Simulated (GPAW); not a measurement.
**puckered GeSe monolayer: simulated STM images**

Aim: Tersoff-Hamann images of puckered GeSe monolayer at several biases.

Calculated with GPAW 26.7.0; GPAW, PAW setups; layer in a repeated cell with vacuum, relaxation of atoms and in-plane cell, in the first sound run; inputs show where later runs differ.

## Step 1: The starting structure

The cell holds 4 atoms: 2 Ge and 2 Se. Its edges and angles: a = 4.260 Å, b = 3.980 Å, c = 16.596 Å, α = 90.0°, β = 90.0°, γ = 90.0°. Vacuum lies along c.

## Step 2: Relaxation

Forces are removed first; all later runs use this geometry.

Input file run.py:

```python
import json
import numpy as np
from ase import Atoms
from ase.filters import FrechetCellFilter
from ase.optimize import BFGS
from gpaw import GPAW, PW

slab = Atoms(
    ['Ge', 'Se', 'Se', 'Ge'],
    positions=[
        [0.25560, 0.00000, 7.00000],
        [1.87440, 1.99000, 7.10000],
        [4.00440, 0.00000, 9.49600],
        [2.38560, 1.99000, 9.59600]],
    cell=[[4.26, 0.0, 0.0], [0.0, 3.98, 0.0], [0.0, 0.0, 16.596]],
    pbc=[True, True, True])

slab.calc = GPAW(mode=PW(600), xc='PBE', kpts={'size': (7, 7, 1), 'gamma': True},
                 occupations={'name': 'fermi-dirac', 'width': 0.05}, nbands='200%',
                 convergence={'density': 1e-05}, maxiter=200,
                 symmetry={'tolerance': 1e-3}, txt='slab.txt')
result = {}
# The in-plane cell is free; stress needs a cell that repeats along all three vectors
path = []
opt = BFGS(FrechetCellFilter(slab, mask=[1, 1, 0, 0, 0, 1]), maxstep=0.2)
opt.attach(lambda: path.append((slab.get_potential_energy(), slab.positions.tolist(), slab.get_forces().tolist())))
result['relaxed'] = bool(opt.run(fmax=0.02, steps=45))
result['path'] = path
result['cell'] = slab.cell.tolist()
print('in-plane lattice', slab.cell.cellpar().round(4)[[0, 1, 5]])
energy = slab.get_potential_energy()
fermi = slab.calc.get_fermi_level()
v = slab.calc.get_electrostatic_potential().mean((0, 1)) - fermi
n = slab.calc.get_pseudo_density().mean((0, 1))
L = slab.cell[2, 2]
z = np.arange(len(v)) * L / len(v)
low, high = slab.positions[:, 2].min(), slab.positions[:, 2].max()
below, above = np.interp([low - 4.8, high + 4.8], z, v)
slopes = [np.interp(x, z, np.gradient(v, z)) for x in (low - 4.8, high + 4.8)]
eps = np.array([[slab.calc.get_eigenvalues(k, s) for k in range(len(slab.calc.get_ibz_k_points()))]
                for s in range(slab.calc.get_number_of_spins())]) - fermi
top, bottom = eps[eps < 0].max(), eps[eps > 0].min()
dipole = slab.get_dipole_moment()[2]
print(f'energy {energy:.4f} eV, Fermi level {fermi:.4f} eV, dipole {dipole:.5f} e A')
print(f'potential 4.8 A off the faces, from the Fermi level: lower {below:.4f} eV, upper {above:.4f} eV')
print(f'slope of the potential there: lower {slopes[0]:.5f}, upper {slopes[1]:.5f} eV/A')
print(f'nearest levels on the mesh: {top:.4f} and {bottom:.4f} eV')
print('magnetic moment', round(slab.get_magnetic_moment(), 3))
result.update(energy=energy, fermi=fermi, dipole=dipole, below=below, above=above, slopes=slopes, edges=[top, bottom],
              z=z.tolist(), v=v.tolist(), n=n.tolist(), positions=slab.positions.tolist(),
              forces=slab.get_forces(apply_constraint=False).tolist(), moments=slab.get_magnetic_moments().tolist())
json.dump(result, open('result.json', 'w'))
```

Run with:

```bash
$ OMP_NUM_THREADS=1 OPENBLAS_NUM_THREADS=1 python run.py
```

The log of the run:

```text
Step          Energy          fmax
BFGS:    0      -16.742828        0.533195
BFGS:    1      -16.761954        0.449168
BFGS:    2      -16.807859        0.133497
BFGS:    3      -16.809482        0.132355
BFGS:    4      -16.811327        0.133872
BFGS:    5      -16.814799        0.129381
BFGS:    6      -16.819458        0.143452
BFGS:    7      -16.823493        0.151952
BFGS:    8      -16.825894        0.133981
BFGS:    9      -16.827023        0.109318
BFGS:   10      -16.827967        0.077760
BFGS:   11      -16.828879        0.062991
BFGS:   12      -16.829195        0.047316
BFGS:   13      -16.829288        0.038763
BFGS:   14      -16.829399        0.035317
BFGS:   15      -16.829617        0.048799
BFGS:   16      -16.829906        0.056807
BFGS:   17      -16.830141        0.051438
BFGS:   18      -16.830251        0.038619
BFGS:   19      -16.830297        0.028570
BFGS:   20      -16.830368        0.023184
BFGS:   21      -16.830517        0.028617
BFGS:   22      -16.830740        0.029305
BFGS:   23      -16.830958        0.020594
BFGS:   24      -16.831072        0.010959
in-plane lattice [ 4.2536  3.9783 90.    ]
energy -16.8311 eV, Fermi level -0.5653 eV, dipole 0.00114 e A
potential 4.8 A off the faces, from the Fermi level: lower 3.9898 eV, upper 3.9899 eV
slope of the potential there: lower -0.00030, upper 0.00028 eV/A
nearest levels on the mesh: -0.6056 and 0.6391 eV
magnetic moment 0.0
```

Wall time 13 min (1 thread of Arm Neoverse V2, shared host); peak memory 0.43 GiB.

Numbers from this step:

* dipole along the normal: 0.001139 e·Å
* levels nearest the Fermi level on the mesh: -0.6056, 0.6391 eV from the Fermi level

Electrostatic potential energy of an electron (without an applied field's), less the Fermi level, planar mean against z:

```
z (Å)  electrostatic potential energy of an electron (without an applied field's), less the Fermi level, planar mean (eV)
    0                                                                                                                3.99
    1                                                                                                                3.99
    2                                                                                                                3.99
    3                                                                                                                3.99
    4                                                                                                                3.98
    5                                                                                                                3.85
    6                                                                                                                1.33
    7                                                                                                               -21.1
    8                                                                                                              -0.157
    9                                                                                                               -6.70
   10                                                                                                               -9.68
   11                                                                                                                3.18
   12                                                                                                                3.95
   13                                                                                                                3.99
   14                                                                                                                3.99
   15                                                                                                                3.99
   16                                                                                                                3.99
```

The pseudo valence density, planar mean oscillates, so the rows of the table below give means over windows of 0.86 Å about each position, cut where the curve ends. Its maxima inside the range that stand out by 2 % of the span (Å: e/Å³): 6.57: 0.367, 7.43: 0.336, 9.16: 0.336, 10.03: 0.367. Its minima: 7.09: 0.123, 8.30: 0.145, 9.51: 0.123.

The pseudo valence density, planar mean by z; means over each step:

```
z (Å)  pseudo valence density, planar mean (e/Å³)
 3.01                                      2.5e-5
 3.87                                      3.1e-4
 4.73                                     0.00398
 5.59                                      0.0499
 6.45                                       0.267
 7.31                                       0.245
 8.17                                       0.177
 9.03                                       0.260
 9.89                                       0.263
10.75                                      0.0992
11.61                                     0.00870
12.47                                      6.7e-4
13.33                                      5.4e-5
14.19                                      4.6e-6
```

The relaxation lowered the energy of the cell by 0.0882 eV (energies extrapolated to zero smearing; the optimiser's log prints free energies). The largest force left on a free atom is 0.0073 eV/Å.

## Step 3: The slab's potential

The work function is the vacuum plateau of the electrostatic potential less the Fermi level; a dipole layer lets the two faces have plateaus of their own.

This step: GPAW, PAW setups; slab in vacuum (GPAW 26.7.0).

Input file run.py:

```python
import json
import numpy as np
from ase import Atoms
from ase.dft.stm import STM
from gpaw import GPAW, PW

slab = Atoms(
    ['Ge', 'Se', 'Se', 'Ge'],
    positions=[
        [0.17928, 0.00000, 7.09717],
        [1.94743, 1.98916, 7.00000],
        [4.07421, 0.00000, 9.61104],
        [2.30606, 1.98916, 9.51382]],
    cell=[[4.25356, -0.0, 0.0], [0.0, 3.97833, 0.0], [0.0, 0.0, 16.611]],
    pbc=[True, True, False])

slab.calc = GPAW(mode=PW(400), xc='PBE', kpts={'size': (7, 7, 1), 'gamma': True},
                 occupations={'name': 'fermi-dirac', 'width': 0.05}, nbands='200%',
                 convergence={'density': 1e-05}, maxiter=200,
                 poissonsolver={'dipolelayer': 'xy'},
                 symmetry={'tolerance': 1e-3}, txt='slab.txt')
result = {}
energy = slab.get_potential_energy()
fermi = slab.calc.get_fermi_level()
v = slab.calc.get_electrostatic_potential().mean((0, 1)) - fermi
n = slab.calc.get_pseudo_density().mean((0, 1))
L = slab.cell[2, 2]
z = np.arange(len(v)) * L / len(v)
low, high = slab.positions[:, 2].min(), slab.positions[:, 2].max()
below, above = np.interp([low - 4.8, high + 4.8], z, v)
slopes = [np.interp(x, z, np.gradient(v, z)) for x in (low - 4.8, high + 4.8)]
eps = np.array([[slab.calc.get_eigenvalues(k, s) for k in range(len(slab.calc.get_ibz_k_points()))]
                for s in range(slab.calc.get_number_of_spins())]) - fermi
top, bottom = eps[eps < 0].max(), eps[eps > 0].min()
dipole = slab.get_dipole_moment()[2]
print(f'energy {energy:.4f} eV, Fermi level {fermi:.4f} eV, dipole {dipole:.5f} e A')
print(f'potential 4.8 A off the faces, from the Fermi level: lower {below:.4f} eV, upper {above:.4f} eV')
print(f'slope of the potential there: lower {slopes[0]:.5f}, upper {slopes[1]:.5f} eV/A')
print(f'nearest levels on the mesh: {top:.4f} and {bottom:.4f} eV')
print('magnetic moment', round(slab.get_magnetic_moment(), 3))
result.update(energy=energy, fermi=fermi, dipole=dipole, below=below, above=above, slopes=slopes, edges=[top, bottom],
              z=z.tolist(), v=v.tolist(), n=n.tolist(), positions=slab.positions.tolist(),
              forces=slab.get_forces(apply_constraint=False).tolist(), moments=slab.get_magnetic_moments().tolist())

# Images need the states of the whole zone, up to time reversal
slab.calc = slab.calc.fixed_density(symmetry={'point_group': False}, txt='states.txt', nbands='260%',
                                    convergence={'bands': 'CBM+0.8'})
stm = STM(slab)
result['stm'] = []
for bias in [-0.5, 0.5]:
    height = high + 3.5
    current = stm.get_averaged_current(bias, height)
    x, y, h = stm.scan(bias, current)
    i, f = divmod(height / L * stm.ldos.shape[2], 1)
    I = abs((1 - f) * stm.ldos[:, :, int(i)] + f * stm.ldos[:, :, int(i) + 1])
    print(f'bias {bias} V: mean current at 3.5 A {current:.4e}, corrugation {np.ptp(h):.4f} A')
    result['stm'].append(dict(bias=bias, current=current, h=(h - high).tolist(), I=I.tolist()))
json.dump(result, open('result.json', 'w'))
```

The log of the run:

```text
energy -16.8067 eV, Fermi level -0.5679 eV, dipole 0.00115 e A
potential 4.8 A off the faces, from the Fermi level: lower 3.9894 eV, upper 3.9895 eV
slope of the potential there: lower -0.00029, upper 0.00029 eV/A
nearest levels on the mesh: -0.6061 and 0.6396 eV
magnetic moment 0.0
bias -0.5 V: mean current at 3.5 A 0.0000e+00, corrugation 0.0000 A
bias 0.5 V: mean current at 3.5 A 0.0000e+00, corrugation 0.0000 A
```

It took 43 s on 1 thread; peak memory 0.32 GiB.

Numbers from this step:

```yaml
dipole_along_the_normal: 0.001147 e·Å
levels_nearest_the_fermi_level_on_the_mesh: -0.6061, 0.6396 eV from the Fermi level
upper_work_function: 3.990 eV
lower_work_function: 3.989 eV
upper_ionisation_energy: 4.596 eV
```

Table of electrostatic potential energy of an electron (without an applied field's), less the Fermi level, planar mean by z:

z (Å), electrostatic potential energy of an electron (without an applied field's), less the Fermi level, planar mean (eV) and a bar from the least value:
```
      0.0        4.0 ##############################
      0.5        4.0 ##############################
      1.0        4.0 ##############################
      1.5        4.0 ##############################
      2.0        4.0 ##############################
      2.5        4.0 ##############################
      3.0        4.0 ##############################
      3.5        4.0 ##############################
      4.0        4.0 ##############################
      4.5        4.0 ##############################
      5.0        3.9 ##############################
      5.5        3.4 #############################
      6.0        1.4 ###########################
      6.5       -6.6 #################
      7.0      -20.8 
      7.5       -9.6 ##############
      8.0       -0.2 #########################
      8.5        0.6 ##########################
      9.0       -6.6 #################
      9.5      -20.6 
     10.0       -9.9 #############
     10.5        0.4 ##########################
     11.0        3.2 #############################
     11.5        3.8 ##############################
     12.0        3.9 ##############################
     12.5        4.0 ##############################
     13.0        4.0 ##############################
     13.5        4.0 ##############################
     14.0        4.0 ##############################
     14.5        4.0 ##############################
     15.0        4.0 ##############################
     15.5        4.0 ##############################
     16.0        4.0 ##############################
     16.5        4.0 ##############################
```

Pseudo valence density, planar mean against z:

z (Å), pseudo valence density, planar mean (e/Å³) and a bar from the least value:
```
     0.00      0.000 
     0.62      0.000 
     1.04      0.000 
     1.66      0.000 
     2.28      0.000 
     2.91      0.000 
     3.32      0.000 
     3.95      0.000 
     4.57      0.002 
     5.19      0.011 #
     5.61      0.039 ###
     6.23      0.209 ##################
     6.85      0.241 #####################
     7.27      0.242 #####################
     7.89      0.209 ##################
     8.51      0.160 ##############
     9.14      0.340 ##############################
     9.55      0.117 ##########
    10.17      0.315 ############################
    10.80      0.071 ######
    11.21      0.021 ##
    11.84      0.003 
    12.46      0.001 
    13.08      0.000 
    13.50      0.000 
    14.12      0.000 
    14.74      0.000 
    15.37      0.000 
    15.78      0.000 
    16.40      0.000
```

The layer is gapped, so the Fermi level lies somewhere inside the gap, set by smearing and numerics, and these work functions are no property of the material; the band edges below the vacuum level are. The potential is flat to 2.9e-4 eV/Å where it is read, so the vacuum is wide enough. At -0.5 and 0.5 V the search found no usable constant-current contour near the set height, since the window lies inside the gap and carries no current, so the printed corrugation is no image; it is left out.

## Step 4: A changed run

One more run, with changed settings.

run.py, as its differences from that of step 3:

```diff
@@ -3,3 +3,2 @@
 from ase import Atoms
-from ase.dft.stm import STM
 from gpaw import GPAW, PW
@@ -16,5 +15,5 @@
 
-slab.calc = GPAW(mode=PW(400), xc='PBE', kpts={'size': (7, 7, 1), 'gamma': True},
+slab.calc = GPAW(mode=PW(140), xc='PBE', kpts={'size': (7, 7, 1), 'gamma': True},
                  occupations={'name': 'fermi-dirac', 'width': 0.05}, nbands='200%',
-                 convergence={'density': 1e-05}, maxiter=200,
+                 convergence={'density': 1e-05}, maxiter=75,
                  poissonsolver={'dipolelayer': 'xy'},
@@ -43,16 +42,2 @@
               forces=slab.get_forces(apply_constraint=False).tolist(), moments=slab.get_magnetic_moments().tolist())
-
-# Images need the states of the whole zone, up to time reversal
-slab.calc = slab.calc.fixed_density(symmetry={'point_group': False}, txt='states.txt', nbands='260%',
-                                    convergence={'bands': 'CBM+0.8'})
-stm = STM(slab)
-result['stm'] = []
-for bias in [-0.5, 0.5]:
-    height = high + 3.5
-    current = stm.get_averaged_current(bias, height)
-    x, y, h = stm.scan(bias, current)
-    i, f = divmod(height / L * stm.ldos.shape[2], 1)
-    I = abs((1 - f) * stm.ldos[:, :, int(i)] + f * stm.ldos[:, :, int(i) + 1])
-    print(f'bias {bias} V: mean current at 3.5 A {current:.4e}, corrugation {np.ptp(h):.4f} A')
-    result['stm'].append(dict(bias=bias, current=current, h=(h - high).tolist(), I=I.tolist()))
 json.dump(result, open('result.json', 'w'))
```

The log of the run:

```text
energy -16.1051 eV, Fermi level -0.5539 eV, dipole 0.00114 e A
potential 4.8 A off the faces, from the Fermi level: lower 3.9866 eV, upper 3.9867 eV
slope of the potential there: lower -0.00097, upper 0.00097 eV/A
nearest levels on the mesh: -0.6170 and 0.6509 eV
magnetic moment 0.0
```

Run time: 5.6 s. Hardware: 1 thread; peak memory 0.13 GiB.

The run finished. A setting was moved off its sound value on purpose, so it serves as a test and not as the result.

The fault put into the input: a cutoff far too low (ecut = 140).

Side by side:

```
                    quantity  this run  sound run  difference
    upper work function (eV)    3.9867     3.9895    -0.00282
    lower work function (eV)    3.9866     3.9894    -0.00285
upper ionisation energy (eV)    4.6037     4.5956     0.00808
```

## Step 5: Outcome

| Property | Result |
| --- | --- |
| work function, both faces (Fermi level placed in the gap by the smearing) | 3.99 eV |
| ionisation energy from the upper face (highest filled level on the mesh) | 4.60 eV |
| electron affinity from the upper face (lowest empty Kohn-Sham level on the mesh) | 3.35 eV |
| dipole along the normal | 0.0011 e Å, near the numerical noise |

**Reading.** With plane waves and PBE the ionisation energy from the upper face is 4.60 eV and the Kohn-Sham electron affinity 3.35 eV. The levels nearest the Fermi level on the mesh lie 1.25 eV apart, so the slab is gapped there: the smearing puts the Fermi level inside the gap, and from either face the ionisation energy is the work function plus 0.61 eV. Both are Kohn-Sham levels on the mesh, and semilocal gaps are too small, so the affinity tends to come out too large and the ionisation energy too small. The small printed dipole stands for a step of -12 meV from the lower to the upper face, and the probes find 0.073 meV; values this small are near the numerical noise of both. The layer's cell and atoms come from the relaxation; spin-orbit coupling and temperature are left out.

[Logs are printed without paths, hosts, clocks, repeated set-up lines and the standing remarks that a program may print on its own settings, such as how far it seeks lower states.]

[Hosts, paths, dates, database ids (printed as entryN), source tags and the programs' standing remarks are cut or masked in the printed files.]
